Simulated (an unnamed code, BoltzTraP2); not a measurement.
# Ca2C (invented, antifluorite type): deformation potentials from strained cells

Wanted: volume and shear deformation potentials of Ca2C (invented, antifluorite type), with elastic constants from the same runs. The cell was relaxed beforehand at this level; its volume lies 12.8 % over that of the starting entry.

Program: the unnamed code. Level of theory: DFT LDA, scalar-relativistic, plane waves, PAW. Results are calculated unless marked as measured.

### Step 1. The starting structure

The structure is cubic, space group Fm-3m (No. 225). Conventional cell: a = 6.116 Å, b = 6.116 Å, c = 6.116 Å, α = 90.00°, β = 90.00°, γ = 90.00°. Nearest to C lie 8 Ca at 2.65 Å. Ca has 4 C at 2.65 Å nearest. Farther neighbours are not listed.

### Step 2. Tight relaxation

The runs that follow take small differences, which need a base closer to rest than an ordinary relaxation gives.

The input, input.yaml:

```yaml
crystal:
  lattice:
    - [0.0, 3.0581211948, 3.0581211948]
    - [3.0581211948, 0.0, 3.0581211948]
    - [3.0581211948, 3.0581211948, 0.0]
  atoms:
    - { symbol: C, position: [0.0, 0.0, 0.0] }
    - { symbol: Ca, position: [0.25, 0.25, 0.25] }
    - { symbol: Ca, position: [0.75, 0.75, 0.75] }
kpoints:
  mp_grid: { grid: [10, 10, 10] }
hamiltonian:
  xc: lda
scf:
  occupations: { method: gaussian, width: 0.01 }
output:
  forces: true
  stress: true
  eigenvalues: true
relax:
  adjacent_minimum: "off"
  f_tol: 0.001
  max_steps: 60
  cell: { stress_tol: 0.01 }
```

Run with:

```bash
> dft run input.yaml --threads 2 --pin off --max-ram 5120MiB --backend cpu --events-out ev --progress --plain --runs-dir out
```

Numbers of over 12 decimals in the logs are rounded to 6 here.

Output:

```text
Engine: dft, aarch64-unknown-linux-gnu
Pseudopotentials: kind: paw
Pseudopotential: C, paw, valence charge 4, recommended cutoff 420 eV (normal), C.paw
Pseudopotential: Ca, paw, valence charge 10, recommended cutoff 420 eV (normal), Ca.paw
Functional definition: SPW92
  exchange = slater_x
  correlation = pw_c
Crystal: 3 atoms, lattice volume = 57.200 Å³
Basis set: ecut = 420 eV, 1139 PW (Γ)
[...]
--- Relaxed structure (2 steps of the walk, 2 accepted, 1 SCFs on fresh bases) ---
  F+E_penalty+E_count = -3787.48855583 eV   max|allowed force component| = 7.016e-17 eV/Å   (the final SCF, on the basis selected at the relaxed cell)
  cell:  # Å, volume = 57.2175 Å³
    - [0, 3.058438, 3.058438]
    - [3.058438, 0, 3.058438]
    - [3.058438, 3.058438, 0]
  atoms:
    - { symbol: C, position: [0, 0, 0] }
    - { symbol: Ca, position: [0.25, 0.25, 0.25] }
    - { symbol: Ca, position: [0.75, 0.75, 0.75] }
[key lines of the parts left out:]
SCF converged after 6 iterations
Free energy (F): -3787.488556 eV
Fermi energy:    8.193499 eV
P = ⅓ Tr σ = -0.0091 GPa (-0.091 kbar)
```

Wall time 5.4 s (2 threads of Arm Neoverse N1, shared host); peak memory 0.33 GiB; 10 s of CPU time.

Little changed from the start: no atom moved by 0.005 Å and no cell edge by 0.1 %.

This step gave:

| Item | Value |
| --- | --- |
| free energy | -3787.4886 eV |
| pressure | -0.009102 GPa |
| energy per atom | -1262.4962 eV |
| volume per atom | 19.07 Å³ |
| VBM k | 0, -0.5, -0.5 |
| CBM k | 0, -0.5, -0.5 |
| gap on the ground-state mesh | 0.1171 eV |
| direct gap on the ground-state mesh | 0.1171 eV |

### Step 3. Curvature at the band edges

The curvature is taken from levels at small steps around each extremum, in 13 directions and at two step lengths.

The input, input.yaml:

```yaml
crystal:
  lattice:
    - [0.0, 3.0584381219, 3.0584381219]
    - [3.0584381219, 0.0, 3.0584381219]
    - [3.0584381219, 3.0584381219, 0.0]
  atoms:
    - { symbol: C, position: [0.0, 0.0, 0.0] }
    - { symbol: Ca, position: [0.25, 0.25, 0.25] }
    - { symbol: Ca, position: [0.75, 0.75, 0.75] }
kpoints:
  mp_grid: { grid: [10, 10, 10] }
hamiltonian:
  xc: lda
scf:
  occupations: { method: gaussian, width: 0.01 }
  n_extra_bands: 9
output:
  eigenvalues: true
  eigenstates:
    kpoints:
      - [0.0, -0.5, -0.5]
      - [0.0, -0.496105876, -0.496105876]
      - [0.003894124, -0.5, -0.496105876]
      - [0.003894124, -0.496105876, -0.5]
      - [0.002753562, -0.497246438, -0.494492877]
      - [-0.002753562, -0.497246438, -0.5]
      - [0.002753562, -0.494492877, -0.497246438]
      - [-0.002753562, -0.5, -0.497246438]
      [... 151 more points cut here ...]
checkpoint:
  read: start.run
  write: ck
  compress: false
  write_wavefunctions: false
  write_every: 100000
```

Output:

```text
[...]
Crystal: 3 atoms, lattice volume = 57.218 Å³
Basis set: ecut = 420 eV, 1139 PW (Γ)
Bands: 21, of which v1, the nominal top of the filled ones, is band 12 counted from 1 (11 counted from 0)
Symmetry: 48 space group operations
[...]
k-points: 47 of 1000
[...]
--- Band table (eV; the first three rows and the last of 47) ---
  k-point 0: bands = [... 8 lower, -0.2546, 6.8513, 6.8513, 6.8513, 9.1702, 9.7879, 9.7879, 14.1351, ... 5 higher]
  k-point 1: bands = [... 8 lower, -0.1853, 6.6393, 6.9149, 6.9149, 9.6131, 9.8577, 9.8577, 13.5476, ... 5 higher]
  k-point 2: bands = [... 8 lower, -0.0037, 6.3157, 7.0891, 7.0891, 10.0669, 10.0669, 10.5384, 12.7713, ... 5 higher]
  k-point 46: bands = [... 8 lower, 0.6237, 6.6265, 7.2618, 7.9947, 8.4976, 11.0098, 11.0539, 12.4662, ... 5 higher]
[key lines of the parts left out:]
SCF converged after 7 iterations
Free energy (F): -3787.488556 eV
Fermi energy:    8.193499 eV
```

Wall time 6.5 s (2 threads); peak memory 0.33 GiB; 13 s of CPU time.

Numbers from this step:

```
gap                             : 0.1171 eV
least direct gap at the extrema : 0.1171 eV
```

Principal masses from central differences at 0.008 and 0.03 1/Å; none where several bands meet, where no mass tensor could be fitted or where the gap at the point is too small for a parabola. Band extrema:

```
      band  point  k1    k2    k3  valleys in the zone  degeneracy  E - E_VBM (eV)  direct gap there (eV)  m1 (m_e)  m2 (m_e)  m3 (m_e)  DOS mass of one valley (m_e)  conductivity mass (m_e)  non-parabolicity (1/eV)
conduction      X   0  -0.5  -0.5                    3           1          0.1171                 0.1171         -         -         -                             -                        -                        -
conduction      Γ   0     0     0                    1           1           1.036                  2.319      0.24      0.24      0.24                          0.24                     0.24                        -
   valence      X   0  -0.5  -0.5                    3           2               0                 0.1171         -         -         -                             -                        -                        -
```

The refined gap is 0.117 eV, within a few meV of the value on the ground-state mesh.

### Step 4. Strained cell: uniform, +0.5 %

Uniform scaling of the cell gives the volume potentials and the stiffness against it.

The cell differs from the one that the last finished run ended in (a 4.325 → 4.347 Å, b 4.325 → 4.347 Å, c 4.325 → 4.347 Å).

The input, input.yaml:

```yaml
crystal:
  lattice:
    - [0.0, 3.0737303126, 3.0737303126]
    - [3.0737303126, 0.0, 3.0737303126]
    - [3.0737303126, 3.0737303126, 0.0]
  atoms:
    - { symbol: C, position: [0.0, 0.0, 0.0] }
    - { symbol: Ca, position: [0.25, 0.25, 0.25] }
    - { symbol: Ca, position: [0.75, 0.75, 0.75] }
kpoints:
  mp_grid: { grid: [8, 8, 8] }
hamiltonian:
  xc: lda
scf:
  occupations: { method: gaussian, width: 0.01 }
  n_extra_bands: 7
output:
  forces: true
  stress: true
  eigenvalues: true
  eigenstates:
    kpoints:
      - [0.0, 0.5, 0.5]
      - [0.5, 0.0, 0.5]
      - [0.5, 0.5, 0.0]
      - [0.0, 0.5, 0.5]
      - [0.5, 0.0, 0.5]
      - [0.5, 0.5, 0.0]
  write_potential: true
  volumetric_format: npy
```

Output:

```text
[...]
Crystal: 3 atoms, lattice volume = 58.080 Å³
Basis set: ecut = 420 eV, 1139 PW (Γ)
Bands: 19, of which v1, the nominal top of the filled ones, is band 12 counted from 1 (11 counted from 0)
Symmetry: 48 space group operations
[...]
k-points: 29 of 512
[...]
k-point 0: bands = [... 8 lower, -0.3845, 6.7309, 6.7309, 6.7309, 8.9597, 9.6402, 9.6402, 13.9083, ... 3 higher]
  k-point 1: bands = [... 8 lower, -0.2809, 6.4240, 6.8263, 6.8263, 9.6152, 9.7464, 9.7464, 13.1269, ... 3 higher]
  k-point 2: bands = [... 8 lower, -0.0307, 6.0669, 7.0728, 7.0728, 10.0633, 10.0633, 10.7429, 12.3388, ... 3 higher]
  k-point 28: bands = [... 8 lower, 0.4769, 6.7786, 6.7786, 7.8137, 8.3844, 10.9097, 10.9097, 12.2227, ... 3 higher]
[key lines of the parts left out:]
SCF converged after 6 iterations
Free energy (F): -3787.486023 eV
Fermi energy:    8.038156 eV
P = ⅓ Tr σ = -0.9289 GPa (-9.289 kbar)
```

Run time: 1.8 s. Hardware: 2 threads; peak memory 0.3 GiB; 3.4 s of CPU time.

From the run's Fermi level; bands 1 to 12 are filled. Levels at the listed points:

```
 k1   k2   k3  band 10 (eV)  band 11 (eV)  band 12 (eV)  band 13 (eV)  band 14 (eV)  band 15 (eV)
  0  0.5  0.5        -2.206       -0.0686       -0.0686        0.0681         2.315          2.47
0.5    0  0.5        -2.206       -0.0686       -0.0686        0.0681         2.315          2.47
0.5  0.5    0        -2.206       -0.0686       -0.0686        0.0681         2.315          2.47
  0  0.5  0.5        -2.206       -0.0686       -0.0686        0.0681         2.315          2.47
0.5    0  0.5        -2.206       -0.0686       -0.0686        0.0681         2.315          2.47
0.5  0.5    0        -2.206       -0.0686       -0.0686        0.0681         2.315          2.47
```

The pressure is -0.93 GPa.

The run ends at a pressure of -0.93 GPa.

### Step 5. Strained cell: uniform, -0.5 %

The same strain reversed: the difference of the two runs gives the linear term.

The cell differs from the one that the last finished run ended in (a 4.347 → 4.304 Å, b 4.347 → 4.304 Å, c 4.347 → 4.304 Å).

Changes to input.yaml since step 4:

```diff
@@ -2,5 +2,5 @@
   lattice:
-    - [0.0, 3.0737303126, 3.0737303126]
-    - [3.0737303126, 0.0, 3.0737303126]
-    - [3.0737303126, 3.0737303126, 0.0]
+    - [0.0, 3.0431459313, 3.0431459313]
+    - [3.0431459313, 0.0, 3.0431459313]
+    - [3.0431459313, 3.0431459313, 0.0]
   atoms:
```

Output:

```text
[...]
Crystal: 3 atoms, lattice volume = 56.364 Å³
Basis set: ecut = 420 eV, 1067 PW (Γ)
Bands: 19, of which v1, the nominal top of the filled ones, is band 12 counted from 1 (11 counted from 0)
Symmetry: 48 space group operations
[...]
k-points: 29 of 512
[...]
k-point 0: bands = [... 8 lower, -0.1219, 6.9741, 6.9741, 6.9741, 9.3842, 9.9379, 9.9379, 14.3667, ... 3 higher]
  k-point 1: bands = [... 8 lower, -0.0128, 6.6833, 7.0747, 7.0747, 10.0370, 10.0501, 10.0501, 13.5545, ... 3 higher]
  k-point 2: bands = [... 8 lower, 0.2501, 6.3462, 7.3359, 7.3359, 10.3835, 10.3835, 11.1588, 12.7681, ... 3 higher]
  k-point 28: bands = [... 8 lower, 0.7758, 7.0943, 7.0943, 8.1629, 8.6542, 11.2666, 11.2666, 12.6170, ... 3 higher]
[key lines of the parts left out:]
SCF converged after 6 iterations
Free energy (F): -3787.486129 eV
Fermi energy:    8.351822 eV
P = ⅓ Tr σ = 0.9638 GPa (9.638 kbar)
```

Wall time 1.8 s (2 threads); peak memory 0.29 GiB.

From the run's Fermi level; bands 1 to 12 are filled. Levels at the listed points:

```
 k1   k2   k3  band 10 (eV)  band 11 (eV)  band 12 (eV)  band 13 (eV)  band 14 (eV)  band 15 (eV)
  0  0.5  0.5        -2.229       -0.0491       -0.0491        0.0484         2.366         2.482
0.5    0  0.5        -2.229       -0.0491       -0.0491        0.0484         2.366         2.482
0.5  0.5    0        -2.229       -0.0491       -0.0491        0.0484         2.366         2.482
  0  0.5  0.5        -2.229       -0.0491       -0.0491        0.0484         2.366         2.482
0.5    0  0.5        -2.229       -0.0491       -0.0491        0.0484         2.366         2.482
0.5  0.5    0        -2.229       -0.0491       -0.0491        0.0484         2.366         2.482
```

The pressure is 0.96 GPa.

The run ends at a pressure of 0.96 GPa.

### Step 6. Strained cell: along z, +0.5 %

A stretch along z lowers the symmetry: it can split degenerate edges and shift valleys on the z axis against those on x and y.

The cell differs from the one that the last finished run ended in (a 4.304 → 4.336 Å, b 4.304 → 4.336 Å, c 4.304 → 4.325 Å).

Changes to input.yaml since step 5:

```diff
@@ -2,5 +2,5 @@
   lattice:
-    - [0.0, 3.0431459313, 3.0431459313]
-    - [3.0431459313, 0.0, 3.0431459313]
-    - [3.0431459313, 3.0431459313, 0.0]
+    - [0.0, 3.0584381219, 3.0737303126]
+    - [3.0584381219, 0.0, 3.0737303126]
+    - [3.0584381219, 3.0584381219, 0.0]
   atoms:
```

Output:

```text
[...]
Crystal: 3 atoms, lattice volume = 57.504 Å³
Basis set: ecut = 420 eV, 1139 PW (Γ)
Bands: 19, of which v1, the nominal top of the filled ones, is band 12 counted from 1 (11 counted from 0)
Symmetry: 16 space group operations
[...]
k-points: 59 of 512
[...]
k-point 0: bands = [... 8 lower, -0.2982, 6.7974, 6.8178, 6.8178, 9.0995, 9.7384, 9.7385, 14.0135, ... 3 higher]
  k-point 1: bands = [... 8 lower, -0.1928, 6.5095, 6.9013, 6.9152, 9.7522, 9.8474, 9.8477, 13.2662, ... 3 higher]
  k-point 2: bands = [... 8 lower, 0.0616, 6.1589, 7.1518, 7.1673, 10.1651, 10.1724, 10.8806, 12.4793, ... 3 higher]
  k-point 58: bands = [... 8 lower, 0.5625, 5.9158, 8.0907, 8.0907, 8.1874, 10.5002, 10.5960, 12.9170, ... 3 higher]
[key lines of the parts left out:]
SCF converged after 6 iterations
Free energy (F): -3787.487896 eV
Fermi energy:    8.139395 eV
P = ⅓ Tr σ = -0.3245 GPa (-3.245 kbar)
```

It took 3.2 s on 2 threads; peak memory 0.33 GiB; 6.2 s of CPU time.

From the run's Fermi level; bands 1 to 12 are filled. Levels at the listed points:

```
 k1   k2   k3  band 10 (eV)  band 11 (eV)  band 12 (eV)  band 13 (eV)  band 14 (eV)  band 15 (eV)
  0  0.5  0.5        -2.206       -0.0707       -0.0611        0.0715         2.321         2.486
0.5    0  0.5        -2.206       -0.0707       -0.0611        0.0715         2.321         2.486
0.5  0.5    0        -2.224       -0.0487       -0.0487         0.048         2.361         2.457
  0  0.5  0.5        -2.206       -0.0707       -0.0611        0.0715         2.321         2.486
0.5    0  0.5        -2.206       -0.0707       -0.0611        0.0715         2.321         2.486
0.5  0.5    0        -2.224       -0.0487       -0.0487         0.048         2.361         2.457
```

The run ends at a pressure of -0.32 GPa.

### Step 7. Strained cell: along z, -0.5 %

The same strain reversed: the difference of the two runs gives the linear term.

The cell differs from the one that the last finished run ended in (a 4.336 → 4.314 Å, b 4.336 → 4.314 Å, γ 59.8 → 60.2°).

Changes to input.yaml since step 6:

```diff
@@ -2,4 +2,4 @@
   lattice:
-    - [0.0, 3.0584381219, 3.0737303126]
-    - [3.0584381219, 0.0, 3.0737303126]
+    - [0.0, 3.0584381219, 3.0431459313]
+    - [3.0584381219, 0.0, 3.0431459313]
     - [3.0584381219, 3.0584381219, 0.0]
```

Output:

```text
[...]
Crystal: 3 atoms, lattice volume = 56.931 Å³
Basis set: ecut = 420 eV, 1115 PW (Γ)
Bands: 19, of which v1, the nominal top of the filled ones, is band 12 counted from 1 (11 counted from 0)
Symmetry: 16 space group operations
[...]
k-points: 59 of 512
[...]
k-point 0: bands = [... 8 lower, -0.2107, 6.8852, 6.8852, 6.9058, 9.2410, 9.8374, 9.8379, 14.1885, ... 3 higher]
  k-point 1: bands = [... 8 lower, -0.1034, 6.5959, 6.9840, 6.9981, 9.8915, 9.9467, 9.9521, 13.4087, ... 3 higher]
  k-point 2: bands = [... 8 lower, 0.1552, 6.2520, 7.2396, 7.2550, 10.2719, 10.2790, 11.0193, 12.6224, ... 3 higher]
  k-point 58: bands = [... 8 lower, 0.6610, 6.0367, 8.1789, 8.1789, 8.3170, 10.5687, 10.7439, 12.9906, ... 3 higher]
[key lines of the parts left out:]
SCF converged after 6 iterations
Free energy (F): -3787.487937 eV
Fermi energy:    8.246833 eV
P = ⅓ Tr σ = 0.3059 GPa (3.059 kbar)
```

Run time: 3.1 s. Hardware: 2 threads; peak memory 0.33 GiB; 6.1 s of CPU time.

From the run's Fermi level; bands 1 to 12 are filled. Levels at the listed points:

```
 k1   k2   k3  band 10 (eV)  band 11 (eV)  band 12 (eV)  band 13 (eV)  band 14 (eV)  band 15 (eV)
  0  0.5  0.5        -2.228       -0.0556       -0.0462        0.0462         2.362         2.467
0.5    0  0.5        -2.228       -0.0556       -0.0462        0.0462         2.362         2.467
0.5  0.5    0         -2.21       -0.0679       -0.0679        0.0702         2.322         2.497
  0  0.5  0.5        -2.228       -0.0556       -0.0462        0.0462         2.362         2.467
0.5    0  0.5        -2.228       -0.0556       -0.0462        0.0462         2.362         2.467
0.5  0.5    0         -2.21       -0.0679       -0.0679        0.0702         2.322         2.497
```

The run ends at a pressure of 0.31 GPa.

### Step 8. Strained cell: shear along [111], +0.5 %

A shear along [111] gives the trigonal potential and C44. The ions follow it, since the sublattices can shift against each other.

The cell differs from the one that the last finished run ended in (a 4.314 → 4.347 Å, b 4.314 → 4.347 Å, c 4.325 → 4.347 Å, α 59.9 → 59.3°, β 59.9 → 59.3°, γ 60.2 → 59.3°).

input.yaml, the sections that differ from step 7:

```yaml
crystal:
  lattice:
    - [0.0305843812, 3.0737303126, 3.0737303126]
    - [3.0737303126, 0.0305843812, 3.0737303126]
    - [3.0737303126, 3.0737303126, 0.0305843812]
  atoms:
    - { symbol: C, position: [0.0, 0.0, 0.0] }
    - { symbol: Ca, position: [0.25, 0.25, 0.25] }
    - { symbol: Ca, position: [0.75, 0.75, 0.75] }
relax:
  adjacent_minimum: "off"
  f_tol: 0.002
  max_steps: 30
# kpoints, hamiltonian, scf, output: as in step 7
```

Output:

```text
[...]
k-point 64: bands = [... 8 lower, 0.4554, 6.0839, 7.6268, 7.6268, 10.9147, 11.1032, 11.1032, 12.4981, ... 3 higher]
--- Relaxed structure (3 steps of the walk, 2 accepted, 0 SCFs on fresh bases) ---
  F+E_penalty+E_count = -3787.48762716 eV   max|allowed force component| = 1.425e-5 eV/Å
  atoms:
    - { symbol: C, position: [0, 0, 0] }
    - { symbol: Ca, position: [0.249873, 0.249873, 0.249873] }
    - { symbol: Ca, position: [0.750127, 0.750127, 0.750127] }
[key lines of the parts left out:]
SCF converged after 6 iterations
Free energy (F): -3787.487627 eV
Fermi energy:    8.200695 eV
P = ⅓ Tr σ = 0.0020 GPa (0.020 kbar)
```

It took 8.9 s on 2 threads; peak memory 0.34 GiB.

From the run's Fermi level; bands 1 to 12 are filled. Levels at the listed points:

```
 k1   k2   k3  band 10 (eV)  band 11 (eV)  band 12 (eV)  band 13 (eV)  band 14 (eV)  band 15 (eV)
  0  0.5  0.5        -2.224       -0.0792       -0.0522        0.0522         2.333         2.471
0.5    0  0.5        -2.224       -0.0792       -0.0522        0.0522         2.333         2.471
0.5  0.5    0        -2.224       -0.0792       -0.0522        0.0522         2.333         2.471
  0  0.5  0.5        -2.224       -0.0792       -0.0522        0.0522         2.333         2.471
0.5    0  0.5        -2.224       -0.0792       -0.0522        0.0522         2.333         2.471
0.5  0.5    0        -2.224       -0.0792       -0.0522        0.0522         2.333         2.471
```

(Part 1 of 2 ends here.)

[Launcher and loader lines and one remark on files are left out of these logs.]

[Logs are printed without paths, hosts, clocks, repeated set-up lines and the standing remarks that a program may print on its own settings, such as how far it seeks lower states.]

[Hosts, paths, dates, database ids (printed as entryN), source tags and the programs' standing remarks are cut or masked in the printed files.]
